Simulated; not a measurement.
# What other settings do to the phonons of SiPb (model cell, started as wurtzite), part 2 of 2

Aim: a phonon run on SiPb (model cell, started as wurtzite) at the usual settings, then tests of other inputs against it.

DFT r2SCAN, scalar-relativistic, plane waves, PAW.

So far. Step 2 (Zone-centre response): Before it was imposed, the acoustic sum rule was missed by 8.6e-5 eV/Å². Small misses are needed for a sound result but don't prove that mesh and cutoff are converged. The lowest optical mode is real, 32.9 cm⁻¹.

The structure was built from a prototype and need not be the compound's stable phase.

### 5. Test: a typed displacement of 0.002 Å

The change under test: a typed displacement of 0.002 Å. A short step drowns in force noise and a long one picks up anharmonic terms. Against the base run the input also has finite displacements, to which this key belongs, in place of linear response, in the unit cell.

The input, input.yaml:

```yaml
crystal:
  lattice:
    - [4.3746298536, 3.019e-06, 0.0]
    - [-2.1873175414, 3.7885390759, 0.0]
    - [0.0, 0.0, 7.203755799]
  atoms:
    - { symbol: Pb, position: [0.3333333333, 0.6666666667, 0.000236559] }
    - { symbol: Pb, position: [0.6666666667, 0.3333333333, 0.500236559] }
    - { symbol: Si, position: [0.3333333333, 0.6666666667, 0.374763441] }
    - { symbol: Si, position: [0.6666666667, 0.3333333333, 0.874763441] }
kpoints:
  mp_grid: { grid: [12, 12, 6] }
hamiltonian:
  xc: r2scan
scf:
  occupations: { method: methfessel_paxton, width: 0.2 }
output:
  eigenvalues: true
phonons:
  method: fd
  supercell: [1, 1, 1]
  amplitude: 0.002
```

Command:

```sh
> dft run input.yaml --threads 4 --pin off --max-ram 7168MiB --backend cpu --events-out ev --progress --plain --runs-dir out
```

Numbers of over 12 decimals in the logs are rounded to 6 here.

Log:

```text
[...]
Crystal: 4 atoms, lattice volume = 119.391 Å³
Basis set: ecut = 500 eV, 3009 PW (Γ), exchange–correlation on 160×160×270 points (125 copies of the dense FFT grid, shifted against one another)
Bands: 22, of which v1, the nominal top of the filled ones, is band 18 counted from 1 (17 counted from 0)
Symmetry: 12 space group operations
k-points: 76 of 864 (time reversal used)
[...]
SCF iter   1: F=—  HF=-25118.112187 eV  |F-HF|=—  |Δ(HF+E_count)|=         —  Δρ=6.90e-3  dr2=4.92e-2  dr2_τ=2.35e-2  ethr=1.77e-3  ⟨swp⟩=6.4  Hψ=8417  notcnv=0
[...]
SCF iter   8: F=-25118.124720 eV  HF=-25118.124720 eV  |F-HF|=4.00e-11  |Δ(HF+E_count)|=   1.04e-9  S|Δr|=    0.00e0  Δρ=1.62e-7  dr2=3.02e-11  dr2_τ=7.28e-13  ethr=1.00e-12  ⟨swp⟩=6.2  Hψ=10277  notcnv=0
SCF 1 converged in 8 iterations: F = -25118.124720 eV  dr2 = 3.02e-11
[...]
SCF iter   2: F=-25118.124720 eV  HF=-25118.124720 eV  |F-HF|=1.82e-11  |Δ(HF+E_count)|=  3.27e-11  S|Δr|=    0.00e0  Δρ=1.04e-7  dr2=1.34e-11  dr2_τ=1.10e-13  ethr=1.00e-12  ⟨swp⟩=4.0  Hψ=5176  notcnv=0
SCF 2 converged in 2 iterations: F = -25118.124720 eV  dr2 = 1.34e-11
[...]
Symmetry: 2 space group operations
k-points: 242 of 864 (time reversal used)
[...]
SCF iter   7: F=-25118.124703 eV  HF=-25118.124703 eV  |F-HF|=0.00e0  |Δ(HF+E_count)|=  3.64e-12  S|Δr|=    0.00e0  Δρ=1.31e-8  dr2=2.15e-13  dr2_τ=8.30e-15  ethr=1.00e-12  ⟨swp⟩=6.0  Hψ=23079  notcnv=0
SCF 3 converged in 7 iterations: F = -25118.124703 eV  dr2 = 2.15e-13
[...]
SCF iter   4: F=-25118.124703 eV  HF=-25118.124703 eV  |F-HF|=1.82e-11  |Δ(HF+E_count)|=  1.46e-11  S|Δr|=    0.00e0  Δρ=2.65e-8  dr2=1.59e-12  dr2_τ=2.92e-14  ethr=1.00e-12  ⟨swp⟩=6.3  Hψ=25262  notcnv=0
SCF 4 converged in 4 iterations: F = -25118.124703 eV  dr2 = 1.59e-12
[...]
SCF iter   7: F=-25118.124703 eV  HF=-25118.124703 eV  |F-HF|=1.09e-11  |Δ(HF+E_count)|=  1.09e-11  S|Δr|=    0.00e0  Δρ=1.53e-8  dr2=3.50e-13  dr2_τ=1.91e-14  ethr=1.00e-12  ⟨swp⟩=6.0  Hψ=25204  notcnv=0
SCF 5 converged in 7 iterations: F = -25118.124703 eV  dr2 = 3.50e-13
[...]
SCF iter   3: F=-25118.124703 eV  HF=-25118.124703 eV  |F-HF|=0.00e0  |Δ(HF+E_count)|=  7.64e-11  S|Δr|=    0.00e0  Δρ=3.73e-8  dr2=3.64e-12  dr2_τ=1.07e-13  ethr=1.00e-12  ⟨swp⟩=5.9  Hψ=27272  notcnv=0
SCF 6 converged in 3 iterations: F = -25118.124703 eV  dr2 = 3.64e-12
SCF converged after 2 iterations
[...]
Free energy (F): -25118.124720 eV
[...]
Internal energy: -25118.125781 eV  (E = F + TS)
E sigma→0 (E₀):  -25118.124985 eV
Entropy (-TS):   0.001061 eV (0.265 meV/atom)
Fermi energy:    7.116479 eV
[...]
--- Band table (eV; the first three rows and the last of 76) ---
  k-point 0: bands = [... 14 lower, 5.7886, 6.0709, 6.7711, 7.0233, 7.2196, 7.2196, 9.3384, 9.3384]
  k-point 1: bands = [... 14 lower, 5.8561, 5.8561, 6.8467, 7.0665, 7.0665, 7.6500, 9.4929, 9.4929]
  k-point 2: bands = [... 14 lower, 6.0524, 6.0524, 6.7245, 6.7245, 7.0683, 7.7552, 9.8555, 9.8555]
  k-point 75: bands = [... 14 lower, 3.4169, 3.4169, 5.2829, 5.2829, 8.2247, 8.2247, 11.0202, 11.0202]
--- Phonons: 4 displaced members + reference (amplitude 0.002 Å, Σ member SCF iterations 21) ---
  symmetry images taken by strict's conditions (phonons.symmetry_images: auto; settled by no image being taken that strict refuses)
  ASR residual: 1.847e-4 → 0.000e0 eV/Å²; symmetrization residual: 1.714e-4 eV/Å²
  largest component of a force at the reference: 5.7e-6 eV/Å
  ASR residual per site (eV/Å²): 1.85e-4 1.85e-4 4.15e-6 4.15e-6
[...]
density of states and harmonic sums: on the 16×16×9 q-mesh, interpolated from the force constants of a 1×1×1 supercell (no non-analytic term)
  largest difference from the sums on the solved wave vectors: F 4.53e-1 eV, S 7.11e-4 and C_V 2.58e-4 eV/K
  zero-point energy: 0.139360 eV/cell   skipped modes (ω ≤ 0): 3   left out of the sums: 1.09e-4 of the cell's modes: C_V's classical limit lies that fraction below 3 k_B per atom; for a crystal, a wire or a layer, F and S can be off by more, and a phonons.interpolated_qmesh denser along its periods is the remedy for the sampling
```

Elapsed: 2.3 min, on 4 threads of Arm Neoverse V1, shared host; peak memory 1.3 GiB.

Numbers from this step:

```yaml
sum_rule_residual_before_enforcement: 1.85e-4 eV/Å²
```

Patterns of degenerate modes are one choice out of their space. The modes at Γ (shares of kinetic energy by element, %):

```tsv
mode	frequency (cm⁻¹)	symmetry	Pb %	Si %
1	0.0	acoustic	88	12
2	0.0	acoustic	88	12
3	0.0	acoustic	88	12
4	32.9	E2	90	10
5	32.9	E2	90	10
6	114.8	B1	100	0
7	291.3	E2	10	90
8	291.3	E2	10	90
9	300.2	A1	12	88
10	300.9	E1	12	88
11	300.9	E1	12	88
12	314.8	B1	0	100
```

With finite displacements and a typed displacement of 0.002 Å in place of linear response, the modes at Γ move by less than 0.1 cm⁻¹.

### 6. Summary of results

| Item | Value |
| --- | --- |
| highest optical mode at the zone centre (no LO-TO term), base | 315 cm⁻¹ |
| lowest optical zone-centre mode, base | 32.9 cm⁻¹ |
| highest optical mode at the zone centre (no LO-TO term), a typed displacement of 0.002 Å | 315 cm⁻¹ |
| lowest optical zone-centre mode, a typed displacement of 0.002 Å | 32.9 cm⁻¹ |

**Reading.** With Raman on, field off the run was refused at the start: Raman tensors without the field response. With response accuracy high the run was stopped at its time limit after 1272 s, which says nothing on the setting. With finite displacements and a typed displacement of 0.002 Å in place of linear response, the modes at Γ move by less than 0.1 cm⁻¹. With no gap, or one that is small against the smearing, the frequencies hang on the k mesh and the smearing, most of all near Kohn anomalies. Spin-orbit coupling is left out, which can matter for the heavy elements here. The starting cell was built on a prototype and not taken from a measurement, so the phase need not exist. These are harmonic frequencies at zero temperature: anharmonic shifts, linewidths and thermal expansion are left out.

[Logs are printed without paths, hosts, clocks, repeated set-up lines and the standing remarks that a program may print on its own settings, such as how far it seeks lower states.]

[Hosts, paths, dates, database ids (printed as entryN), source tags and the programs' standing remarks are cut or masked in the printed files.]
